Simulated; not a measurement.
## In3P (model cell, started as BiF3 type): from the cell to its phonons

How does In3P (model cell, started as BiF3 type) vibrate, and is this structure a minimum?

Program: an electronic-structure code. Level of theory: DFT PBE, scalar-relativistic, plane waves, PAW. Results are calculated unless marked as measured.

The structure was built from a prototype and need not be the compound's stable phase.

### 1. Starting point

It takes space group Fm-3m (No. 225, cubic). Conventional cell: a = 7.506 Å, b = 7.506 Å, c = 7.506 Å, α = 90.00°, β = 90.00°, γ = 90.00°. Nearest to P lie 8 In at 3.25 Å. Nearest to In lie 4 P at 3.25 Å and 4 In at 3.25 Å. Nearest to In lie 8 In at 3.25 Å. Farther neighbours are not listed.

### 2. Relaxation

Harmonic phonons are second derivatives at a point where the forces vanish, and they are wanted at zero stress, so atoms and cell are relaxed first.

Input file input.yaml:

```yaml
crystal:
  lattice:
    - [0.0, 3.75278, 3.75278]
    - [3.75278, 0.0, 3.75278]
    - [3.75278, 3.75278, 0.0]
  atoms:
    - { symbol: P, position: [0.0, 0.0, 0.0] }
    - { symbol: In, position: [0.25, 0.25, 0.25] }
    - { symbol: In, position: [0.75, 0.75, 0.75] }
    - { symbol: In, position: [0.5, 0.5, 0.5] }
kpoints:
  mp_grid: { grid: [10, 10, 10] }
hamiltonian:
  xc: pbe
scf:
  occupations: { method: gaussian, width: 0.1 }
output:
  forces: true
  stress: true
  eigenvalues: true
  write_density: true
  write_potential: true
  elf: true
  volumetric_format: npy
relax:
  adjacent_minimum: "off"
  f_tol: 0.005
  max_steps: 80
  cell: { stress_tol: 0.05 }
```

On the command line:

```bash
> dft run input.yaml --threads 4 --pin off --max-ram 7168MiB --backend cpu --events-out ev --progress --plain --runs-dir out
```

Numbers of over 12 decimals in the logs are rounded to 6 here.

Output:

```text
Engine: dft, aarch64-unknown-linux-gnu
Pseudopotentials: kind: paw
Pseudopotential: P, paw, valence charge 5, recommended cutoff 420 eV (normal), P.paw
Pseudopotential: In, paw, valence charge 13, recommended cutoff 420 eV (normal), In.paw
Functional definition: PBE
  parameter kappa = 0.804
  parameter beta = 0.066725
  exchange = pbe_x(kappa = kappa, mu = beta*pi^2/3)
  correlation = pbe_c(beta = beta)
Crystal: 4 atoms, lattice volume = 105.703 Å³
Basis set: ecut = 420 eV, 2085 PW (Γ), exchange–correlation on 72×72×72 points (8 copies of the dense FFT grid, shifted against one another)
Bands: 27, of which v1, the nominal top of the filled ones, is band 22 counted from 1 (21 counted from 0)
Symmetry: 48 space group operations
Space group: Fm-3m (ITA 225), of the structure as read, at distance tolerance 4.7e-5 Å
k-points: 47 of 1000
Non-local potential: P, projectors of the file, l = 0: 2, l = 1: 2, l = 2: 2
Non-local potential: In, projectors of the file, l = 0: 2, l = 1: 2, l = 2: 2, l = 3: 2
PAW form: soft (Blöchl's): semilocal exchange-correlation on the pseudo side does not see the compensation charge
PAW one-centre angular grid: P, 110 points (default); XC on 64 Gauss nodes
PAW one-centre angular grid: In, 590 points (default); XC on 64 Gauss nodes
Initial density: superposition of atomic densities (neutral atoms: chi_scale 0, normalization atom), corrected by the library's trained network
Initial wavefunctions: pseudopotential atomic-orbital guess
Functional: x = pbe(κ = 0.804, μ = 0.219515), c = pbe(β = 0.066725)
SCF iter   1: F=—  HF=-17548.246658 eV  |F-HF|=—  |Δ(HF+E_count)|=         —  Δρ=1.24e-3  dr2=4.04e-3  ethr=1.77e-3  ⟨swp⟩=7.0  Hψ=5932  notcnv=0
preconditioner: auto → Kerker (q_TF=auto, 2.358 Å⁻¹)  [metal: Δε(μ)=0.017 eV  Ē_g=13.462 eV  σ=0.100 eV  W_gap=0.09  n_scr=14 (ndim 8)  ℏωp=24.0 eV  f_vac=0.000  D(μ)=1.89/eV (n_scr^D=14)]
SCF iter   2: F=—  HF=-17548.242395 eV  |F-HF|=—  |Δ(HF+E_count)|=   4.26e-3  Δρ=5.63e-4  dr2=5.20e-4  ethr=9.18e-6  ⟨swp⟩=2.7  Hψ=2749  notcnv=0
SCF iter   3: F=—  HF=-17548.242367 eV  |F-HF|=—  |Δ(HF+E_count)|=   2.87e-5  Δρ=2.07e-4  dr2=5.65e-5  ethr=1.18e-6  ⟨swp⟩=2.9  Hψ=2350  notcnv=0
SCF iter   4: F=—  HF=-17548.242380 eV  |F-HF|=—  |Δ(HF+E_count)|=   1.36e-5  Δρ=9.43e-5  dr2=1.02e-5  ethr=1.28e-7  ⟨swp⟩=1.6  Hψ=1298  notcnv=0
SCF iter   5: F=—  HF=-17548.242381 eV  |F-HF|=—  |Δ(HF+E_count)|=   1.07e-6  Δρ=1.60e-5  dr2=2.72e-7  ethr=2.32e-8  ⟨swp⟩=2.0  Hψ=1595  notcnv=0
SCF iter   6: F=-17548.242381 eV  HF=-17548.242381 eV  |F-HF|=3.21e-9  |Δ(HF+E_count)|=   6.64e-8  Δρ=3.41e-6  dr2=1.12e-8  ethr=2.27e-10  ⟨swp⟩=12.6  Hψ=9609  notcnv=0
SCF 1 converged in 6 iterations: F = -17548.242381 eV  dr2 = 1.12e-8
  greatest PAW one-centre occupation: 0.982 electrons in one spin orbital (limit 2), on the In atom at site 3 (counted from 0), in its partial waves of l = 2
relax step   1: F+E_penalty+E_count = -17548.24238148 eV  Δ(F+E_penalty+E_count) = +0.000e0 eV  max|allowed force component| = 1.156e-17 eV/Å  Δτ_max = 0.0000 Å  P = -2.232 GPa  Ω = 105.703 Å³  (6 SCF iters, dr2 threshold 1.00e-7 eV, accepted)
Crystal: 4 atoms, lattice volume = 99.913 Å³
Basis set: ecut = 420 eV, 1917 PW (Γ), exchange–correlation on 72×72×72 points (8 copies of the dense FFT grid, shifted against one another)
Initial density: handed on by an earlier stage of this run
Initial wavefunctions: those handed on with the density
iter 1 solved again at ethr=2.52e-6 eV; its pass at ethr=3.10e-3 eV (dr2=1.11e-3 eV) is discarded
SCF iter   1: F=—  HF=-17548.292769 eV  |F-HF|=—  |Δ(HF+E_count)|=         —  Δρ=9.90e-4  dr2=1.36e-3  ethr=2.52e-6  ⟨swp⟩=3.0  Hψ=8516  notcnv=0
preconditioner: auto → Kerker (q_TF=auto, 2.380 Å⁻¹)  [metal: Δε(μ)=0.082 eV  Ē_g=13.590 eV  σ=0.100 eV  W_gap=0.38  n_scr=14 (ndim 8)  ℏωp=24.6 eV  f_vac=0.000  D(μ)=1.85/eV (n_scr^D=14)]
SCF iter   2: F=—  HF=-17548.292557 eV  |F-HF|=—  |Δ(HF+E_count)|=   2.12e-4  Δρ=6.43e-4  dr2=4.80e-4  ethr=2.52e-6  ⟨swp⟩=2.4  Hψ=2312  notcnv=0
SCF iter   3: F=—  HF=-17548.292512 eV  |F-HF|=—  |Δ(HF+E_count)|=   4.56e-5  Δρ=1.34e-4  dr2=2.53e-5  ethr=1.09e-6  ⟨swp⟩=2.6  Hψ=2212  notcnv=0
SCF iter   4: F=—  HF=-17548.292510 eV  |F-HF|=—  |Δ(HF+E_count)|=   1.67e-6  Δρ=2.84e-5  dr2=1.34e-6  ethr=5.76e-8  ⟨swp⟩=2.9  Hψ=2097  notcnv=0
SCF iter   5: F=-17548.292510 eV  HF=-17548.292510 eV  |F-HF|=4.45e-8  |Δ(HF+E_count)|=   7.90e-8  Δρ=7.53e-6  dr2=8.39e-8  ethr=9.09e-10  ⟨swp⟩=12.2  Hψ=9956  notcnv=0
SCF 2 converged in 5 iterations: F = -17548.292510 eV  dr2 = 8.39e-8
  Residual-converged pass: ⟨swp⟩=1.0  Hψ=1459  notcnv=0  max |occ|·‖R‖ = 7.1e-9 eV (tolerance 1.0e-8 eV)  dr2=8.39e-8  dr2_onsite=2.49e-9  max |Δocc| = 7.7e-10
relax step   2: F+E_penalty+E_count = -17548.29251008 eV  Δ(F+E_penalty+E_count) = -5.013e-2 eV  max|allowed force component| = 5.435e-17 eV/Å  Δτ_max = 0.0000 Å  P = -0.349 GPa  Ω = 99.913 Å³  energy of the carried Pulay correction = +1.342e-3 eV  (5 SCF iters, dr2 threshold 4.00e-7 eV, accepted)
Crystal: 4 atoms, lattice volume = 98.909 Å³
iter 1 solved again at ethr=9.49e-8 eV; its pass at ethr=3.10e-3 eV (dr2=4.18e-5 eV) is discarded
SCF iter   1: F=—  HF=-17548.293697 eV  |F-HF|=—  |Δ(HF+E_count)|=         —  Δρ=1.71e-4  dr2=3.60e-5  ethr=9.49e-8  ⟨swp⟩=4.0  Hψ=7211  notcnv=0
preconditioner: auto → Kerker (q_TF=auto, 2.384 Å⁻¹)  [metal: Δε(μ)=0.073 eV  Ē_g=13.630 eV  σ=0.100 eV  W_gap=0.36  n_scr=14 (ndim 8)  ℏωp=24.8 eV  f_vac=0.000  D(μ)=1.90/eV (n_scr^D=14)]
SCF iter   2: F=—  HF=-17548.293690 eV  |F-HF|=—  |Δ(HF+E_count)|=   6.25e-6  Δρ=1.15e-4  dr2=1.38e-5  ethr=8.18e-8  ⟨swp⟩=2.0  Hψ=2210  notcnv=0
SCF iter   3: F=—  HF=-17548.293689 eV  |F-HF|=—  |Δ(HF+E_count)|=   1.21e-6  Δρ=2.41e-5  dr2=7.99e-7  ethr=3.14e-8  ⟨swp⟩=2.3  Hψ=2295  notcnv=0
SCF iter   4: F=-17548.293689 eV  HF=-17548.293689 eV  |F-HF|=1.10e-8  |Δ(HF+E_count)|=   6.94e-8  Δρ=5.31e-6  dr2=4.09e-8  ethr=6.92e-10  ⟨swp⟩=12.0  Hψ=9519  notcnv=0
SCF 3 converged in 4 iterations: F = -17548.293689 eV  dr2 = 4.09e-8
relax step   3: F+E_penalty+E_count = -17548.29368915 eV  Δ(F+E_penalty+E_count) = -1.179e-3 eV  max|allowed force component| = 5.089e-17 eV/Å  Δτ_max = 0.0000 Å  P = +0.053 GPa  Ω = 98.909 Å³  energy of the carried Pulay correction = +1.582e-3 eV  (4 SCF iters, dr2 threshold 3.04e-7 eV, accepted)
[...]
relax step   4: F+E_penalty+E_count = -17548.29367905 eV  Δ(F+E_penalty+E_count) = +1.011e-5 eV  max|allowed force component| = 7.633e-17 eV/Å  Δτ_max = 0.0000 Å  P = -0.001 GPa  Ω = 99.041 Å³  energy of the carried Pulay correction = +1.550e-3 eV  (4 SCF iters, dr2 threshold 7.11e-9 eV, accepted)
Initial wavefunctions: pseudopotential atomic-orbital guess (no wavefunctions were taken with the density)
iter 1 solved again at ethr=3.30e-7 eV; its pass at ethr=3.10e-3 eV (dr2=1.45e-4 eV) is discarded
SCF iter   1: F=—  HF=-17548.292180 eV  |F-HF|=—  |Δ(HF+E_count)|=         —  Δρ=1.10e-4  dr2=2.12e-6  ethr=3.30e-7  ⟨swp⟩=3.3  Hψ=9057  notcnv=0
preconditioner: auto → Kerker (q_TF=auto, 2.383 Å⁻¹)  [metal: Δε(μ)=0.075 eV  Ē_g=13.629 eV  σ=0.100 eV  W_gap=0.36  n_scr=14 (ndim 8)  ℏωp=24.8 eV  f_vac=0.000  D(μ)=1.89/eV (n_scr^D=14)]
SCF iter   2: F=—  HF=-17548.292178 eV  |F-HF|=—  |Δ(HF+E_count)|=   1.55e-6  Δρ=5.44e-5  dr2=4.89e-7  ethr=4.83e-9  ⟨swp⟩=2.1  Hψ=2242  notcnv=0
SCF iter   3: F=—  HF=-17548.292179 eV  |F-HF|=—  |Δ(HF+E_count)|=   4.76e-7  Δρ=1.07e-5  dr2=4.45e-8  ethr=1.11e-9  ⟨swp⟩=2.0  Hψ=2317  notcnv=0
SCF iter   4: F=—  HF=-17548.292179 eV  |F-HF|=—  |Δ(HF+E_count)|=   7.30e-9  Δρ=8.61e-7  dr2=4.96e-10  ethr=1.01e-10  ⟨swp⟩=2.0  Hψ=2328  notcnv=0
SCF iter   5: F=—  HF=-17548.292179 eV  |F-HF|=—  |Δ(HF+E_count)|=  1.46e-10  Δρ=3.25e-7  dr2=8.85e-11  ethr=1.00e-12  ⟨swp⟩=8.9  Hψ=7183  notcnv=0
SCF iter   6: F=-17548.292179 eV  HF=-17548.292179 eV  |F-HF|=1.09e-11  |Δ(HF+E_count)|=  1.82e-11  Δρ=6.05e-8  dr2=4.58e-12  ethr=1.00e-12  ⟨swp⟩=6.0  Hψ=5112  notcnv=0
SCF 5 converged in 6 iterations: F = -17548.292179 eV  dr2 = 4.58e-12
relax step   5: F+E_penalty+E_count = -17548.29217898 eV  Δ(F+E_penalty+E_count) = +1.500e-3 eV  max|allowed force component| = 6.939e-17 eV/Å  Δτ_max = 0.0000 Å  P = -0.005 GPa  Ω = 99.041 Å³  stress off target by 4.79e-3 GPa  SCF on the basis re-selected at this cell (its energy is not comparable with the rows above)  (6 SCF iters)
basis re-selected at this cell: Δ(F+E_penalty+E_count) = +1.500e-3 eV, ΔP = -0.004 GPa vs the last step (what re-selecting the basis moved, of the pressure what is left beyond the Pulay correction that the steps carried, after the strain that the cell walked since its last selection, with what the two solves' SCF thresholds leave and, on support functions, any second-order correction that the steps lacked; it is no m [...]
SCF converged after 6 iterations
Free energy (F): -17548.292179 eV
Harris-Foulkes:  -17548.292179 eV  (|F-HF|=1.09e-11)
Internal energy: -17548.282728 eV  (E = F + TS)
E sigma→0 (E₀):  -17548.287453 eV
Entropy (-TS):   -0.009451 eV (-2.363 meV/atom)
Fermi energy:    9.429530 eV
--- Per-component energies (eV) ---
  E_band       = -82.076358
  E_kinetic    = 788.978728
  E_local      = -3478.063621  (includes V_loc(G=0)·N_el)
  E_nonlocal   = 1132.227247
  E_hartree    = 1367.689862
  E_xc         = -707.728584
  E_vxc        = -358.283385  (∫ρ·V_xc dr)
  E_paw        = -13024.475583  (= ΣΔE_a)
  E_vpaw       = -902.315244  (= ΣTr[D̂ρ^β])
  E_aug_tail   = 0.000080  (compensation charges beyond the density's cutoff)
  E_ewald      = -3626.910857
  E_smearing   = -0.009451  (= −TS)
  E_closure    = 0.000000  (closes the sum)
  Σ components = -17548.292179   (vs F -17548.292179, Δ=0.00e0)
--- Forces (eV/Å), atoms counted from 1 ---
  atom   1  P     -0.00000000     0.00000000    -0.00000000
  atom   2  In    -0.00000000     0.00000000    -0.00000000
  atom   3  In     0.00000000    -0.00000000     0.00000000
  atom   4  In     0.00000000     0.00000000    -0.00000000
  max |Σ_I F_I| component: 1.85e-17 eV/Å
--- Stress (GPa, compression-positive) ---
       -0.004794      -0.000000      -0.000000
       -0.000000      -0.004794       0.000000
       -0.000000      -0.000000      -0.004794
  P = ⅓ Tr σ = -0.0048 GPa (-0.048 kbar)
--- Band table (eV; the first three rows and the last of 47) ---
  k-point 0: bands = [... 18 lower, 7.6588, 7.6588, 7.6588, 9.5013, 9.5013, 9.5013, 9.9145, 10.5107, ... 1 higher]
  k-point 1: bands = [... 18 lower, 7.5703, 7.5703, 7.7794, 8.9934, 9.5495, 9.5495, 10.3037, 10.5071, ... 1 higher]
  k-point 2: bands = [... 18 lower, 7.3992, 7.3992, 8.1256, 8.2885, 9.3740, 9.3740, 10.8627, 10.8627, ... 1 higher]
  k-point 46: bands = [... 18 lower, 3.7376, 7.3905, 8.2309, 8.8523, 9.5829, 11.7338, 12.1891, 14.3944, ... 1 higher]
--- Relaxed structure (4 steps of the walk, 4 accepted, 1 SCFs on fresh bases) ---
  F+E_penalty+E_count = -17548.29217898 eV   max|allowed force component| = 6.939e-17 eV/Å   (the final SCF, on the basis selected at the relaxed cell)
  cell:  # Å, volume = 99.0406 Å³
    - [0, 3.672212, 3.672212]
    - [3.672212, 0, 3.672212]
    - [3.672212, 3.672212, 0]
  atoms:
    - { symbol: P, position: [0, 0, 0] }
    - { symbol: In, position: [0.250000, 0.250000, 0.250000] }
    - { symbol: In, position: [0.750000, 0.750000, 0.750000] }
    - { symbol: In, position: [0.500000, 0.500000, 0.500000] }
```

Wall time 11 s (4 threads of Arm Neoverse V2, shared host); peak memory 0.49 GiB; 40 s of CPU time.

The steps of the relaxation:

```tsv
step	energy less that of the first step (eV)	largest force component (eV/Å)	pressure (GPa)	volume (Å³)
1	0.0000	0.0000	-2.23	105.70
2	-0.0501	0.0000	-0.35	99.91
3	-0.0513	0.0000	0.05	98.91
4	-0.0513	0.0000	0.00	99.04
5*	-0.0498	0.0000	0.00	99.04
```

Relaxation steps marked * repeat the geometry before them on a plane-wave basis chosen anew for their cell, so energy and pressure can jump there.

The run keeps the 48 symmetry operations that it works with, so distortions that break them were not tested.

```tsv
conventional cell, symmetrised	before	after	change
a (Å)	7.506	7.344	-2.1 %
b (Å)	7.506	7.344	-2.1 %
c (Å)	7.506	7.344	-2.1 %
volume (Å³/atom)	26.43	24.76	-6.3 %
```

The relaxed structure:

```cif
data_structure
_symmetry_space_group_name_H-M 'P 1'
_symmetry_Int_Tables_number 1
_cell_length_a 5.1933
_cell_length_b 5.1933
_cell_length_c 5.1933
_cell_angle_alpha 60.000
_cell_angle_beta 60.000
_cell_angle_gamma 60.000
_cell_volume 99.04
loop_
_atom_site_label
_atom_site_type_symbol
_atom_site_fract_x
_atom_site_fract_y
_atom_site_fract_z
_atom_site_occupancy
P1 P 0.00000 0.00000 0.00000 1
In2 In 0.25000 0.25000 0.25000 1
In3 In 0.75000 0.75000 0.75000 1
In4 In 0.50000 0.50000 0.50000 1
```

Numbers from this step:

* pressure: -0.004794 GPa
* volume per atom: 24.76 Å³
* gap on the k-mesh: 0 eV

Electrostatic potential energy in the ac plane of the conventional cell at fractional y = 0.000, with atoms of P and In within 0.2 Å of it. With pseudopotentials it is smooth inside the atoms' cores, unlike the true potential.

Ten even steps from '0' (-44 eV) to '9' (12 eV), each cell a mean:
```
01699997311258999830
25899998533479999973
88999999877899999998
99999999999999999999
99999999999999999999
99999999999999999999
89999999999999999998
56899999866799999975
23699998510379999842
12589998200069999731
12589998300169999731
34799999732589999853
78999999988899999987
99999999999999999999
99999999999999999999
99999999999999999999
99999999988999999999
67999999755689999986
03799998422369999851
00699997311258999820
```
Columns run along a (7.3 Å; values clipped at the 3rd and 97th percentile), rows up along c (7.3 Å), edges of the conventional cell, whose origin can differ from the input's. Atoms in or near the plane, at fractional coordinates: P at (0.00, 0.00), P at (0.50, 0.50), In at (0.50, 0.00), In at (0.00, 0.50).

ELF in the ac plane of the conventional cell at fractional y = 0.000, with atoms of P and In within 0.2 Å of it. It is the smooth field of the valence electrons, not physical close to the nuclei.

Ten even steps from '_' (0.01) to '@' (0.80), each cell a mean:
```
..**@@##--..::--::____..--::::::++@@%%--
%%@@@@**::..::----::::------::::==%%@@%%
@@%%**--::..::------------::::..--++%%@@
++++--::....::::::::::::::::....::--==++
::::................................::::
::::::::......::::------::........::::::
::--::::::..::--**######++--....::::--::
------::::..--**@@@@@@@@%%++::..::------
..::----::::++%%@@**++%%@@##--..::----..
__..--::::::++@@%%..__++@@##--..::--::__
__..--::::::++@@%%--..**@@##--..::--::__
::------::::==%%@@%%%%@@@@**::..::----::
------::::..--++%%@@@@%%**--::..::------
::::::::....::--==++++++--::....::::::::
................::::::::................
----::........::::::::::::::......::::--
####++--....::::--::::--::::::..::--**##
@@@@%%++::..::------------::::..--**@@@@
++%%@@##--..::----....::----::::++%%@@**
__++@@##--..::--::____..--::::::++@@%%..
```
Columns run along a (7.3 Å), rows up along c (7.3 Å), edges of the conventional cell, whose origin can differ from the input's. Atoms in or near the plane, at fractional coordinates: P at (0.00, 0.00), P at (0.50, 0.50), In at (0.50, 0.00), In at (0.00, 0.50).

Valence density in the ac plane of the conventional cell at fractional y = 0.000, with atoms of P and In within 0.2 Å of it. It is the smooth field of the valence electrons, not physical close to the nuclei.

Values in units of 1e0 e/Å³, 11 rows by 16 columns, each cell a mean:
```
0.5 0.6 0.3 0.1 0.1 0.2 1.1 4.6 5.9 2.0 0.3 0.1 0.1 0.2 0.5 0.5
0.3 0.2 0.1 0.1 0.1 0.1 0.2 0.4 0.5 0.3 0.1 0.1 0.1 0.1 0.2 0.3
0.1 0.1 0.1 0.1 0.1 0.1 0.1 0.1 0.1 0.1 0.1 0.1 0.1 0.1 0.1 0.1
0.2 0.2 0.1 0.1 0.1 0.1 0.1 0.2 0.2 0.2 0.1 0.1 0.1 0.1 0.1 0.2
3.6 1.3 0.3 0.1 0.1 0.2 0.4 0.6 0.5 0.5 0.3 0.1 0.1 0.2 0.7 2.9
9.5 3.1 0.4 0.1 0.1 0.2 0.6 0.4 0.2 0.6 0.3 0.1 0.1 0.2 1.6 7.3
2.0 0.8 0.2 0.1 0.1 0.2 0.3 0.5 0.5 0.4 0.2 0.1 0.1 0.1 0.5 1.6
0.1 0.1 0.1 0.1 0.1 0.1 0.1 0.1 0.2 0.1 0.1 0.1 0.1 0.1 0.1 0.1
0.1 0.1 0.1 0.1 0.1 0.1 0.1 0.1 0.1 0.1 0.1 0.1 0.1 0.1 0.1 0.1
0.5 0.3 0.2 0.1 0.1 0.1 0.3 0.8 0.9 0.4 0.2 0.1 0.1 0.1 0.3 0.4
0.3 0.6 0.3 0.1 0.1 0.2 1.4 6.3 8.1 2.7 0.4 0.1 0.1 0.2 0.5 0.4
```
Columns run along a (7.3 Å), rows up along c (7.3 Å), edges of the conventional cell, whose origin can differ from the input's. Atoms in or near the plane, at fractional coordinates: P at (0.00, 0.00), P at (0.50, 0.50), In at (0.50, 0.00), In at (0.00, 0.50).

In this step the volume went from 26.43 to 24.76 Å³/atom.

### 3. Relaxing to small forces for the phonons

Phonons need a cell at rest on their own settings, so the relaxation is repeated with tight tolerances on forces and stress, using the mesh and the filling of the phonon run that follows.

Input file input.yaml:

```yaml
crystal:
  lattice:
    - [0.0, 3.6722119365, 3.6722119365]
    - [3.6722119365, 0.0, 3.6722119365]
    - [3.6722119365, 3.6722119365, 0.0]
  atoms:
    - { symbol: P, position: [0.0, 0.0, 0.0] }
    - { symbol: In, position: [0.25, 0.25, 0.25] }
    - { symbol: In, position: [0.75, 0.75, 0.75] }
    - { symbol: In, position: [0.5, 0.5, 0.5] }
kpoints:
  mp_grid: { grid: [12, 12, 12] }
hamiltonian:
  xc: pbe
scf:
  occupations: { method: methfessel_paxton, width: 0.2 }
output:
  forces: true
  stress: true
  eigenvalues: true
relax:
  adjacent_minimum: "off"
  f_tol: 0.001
  max_steps: 60
  cell: { stress_tol: 0.01 }
```

Output:

```text
[...]
Crystal: 4 atoms, lattice volume = 99.041 Å³
Basis set: ecut = 420 eV, 1917 PW (Γ), exchange–correlation on 72×72×72 points (8 copies of the dense FFT grid, shifted against one another)
Bands: 27, of which v1, the nominal top of the filled ones, is band 22 counted from 1 (21 counted from 0)
Symmetry: 48 space group operations
[...]
k-points: 72 of 1728
[...]
--- Relaxed structure (3 steps of the walk, 3 accepted, 1 SCFs on fresh bases) ---
[...]
cell:  # Å, volume = 98.2079 Å³
    - [0, 3.661891, 3.661891]
    - [3.661891, 0, 3.661891]
    - [3.661891, 3.661891, 0]
  atoms:
    - { symbol: P, position: [0, 0, 0] }
    - { symbol: In, position: [0.250000, 0.250000, 0.250000] }
    - { symbol: In, position: [0.750000, 0.750000, 0.750000] }
    - { symbol: In, position: [0.500000, 0.500000, 0.500000] }
[key lines of the parts left out:]
SCF converged after 7 iterations
Free energy (F): -17548.281981 eV
Fermi energy:    9.577816 eV
P = ⅓ Tr σ = 0.0004 GPa (0.004 kbar)
```

Run time: 11 s. Hardware: 4 threads; peak memory 0.51 GiB; 42 s of CPU time.

Relaxation path:

```tsv
step	energy less that of the first step (eV)	largest force component (eV/Å)	pressure (GPa)	volume (Å³)
1	0.0000	0.0000	-0.32	99.04
2	-0.0010	0.0000	-0.02	98.27
3	-0.0010	0.0000	0.00	98.21
4*	-0.0008	0.0000	0.00	98.21
```

Relaxation steps marked * repeat the geometry before them on a plane-wave basis chosen anew for their cell, so energy and pressure can jump there.

The run keeps the 48 symmetry operations that it works with, so distortions that break them were not tested.

```tsv
conventional cell, symmetrised	before	after	change
a (Å)	7.344	7.324	-0.3 %
b (Å)	7.344	7.324	-0.3 %
c (Å)	7.344	7.324	-0.3 %
volume (Å³/atom)	24.76	24.55	-0.8 %
```

The relaxed structure:

```xyz
4
Lattice="0.0000 3.6619 3.6619 3.6619 0.0000 3.6619 3.6619 3.6619 0.0000" Properties=species:S:1:pos:R:3 pbc="T T T"
P     0.0000    0.0000    0.0000
In    1.8309    1.8309    1.8309
In    5.4928    5.4928    5.4928
In    3.6619    3.6619    3.6619
```

Numbers from this step:

| Property | Result |
| --- | --- |
| pressure | 3.96e-4 GPa |
| volume per atom | 24.55 Å³ |

The forces vanish by symmetry and the pressure is 0.000 GPa, within the tolerances set. The cell now holds 24.55 Å³/atom.

[end of part 1 of 2]

[Logs are printed without paths, hosts, clocks, repeated set-up lines and the standing remarks that a program may print on its own settings, such as how far it seeks lower states.]

[Hosts, paths, dates, database ids (printed as entryN), source tags and the programs' standing remarks are cut or masked in the printed files.]
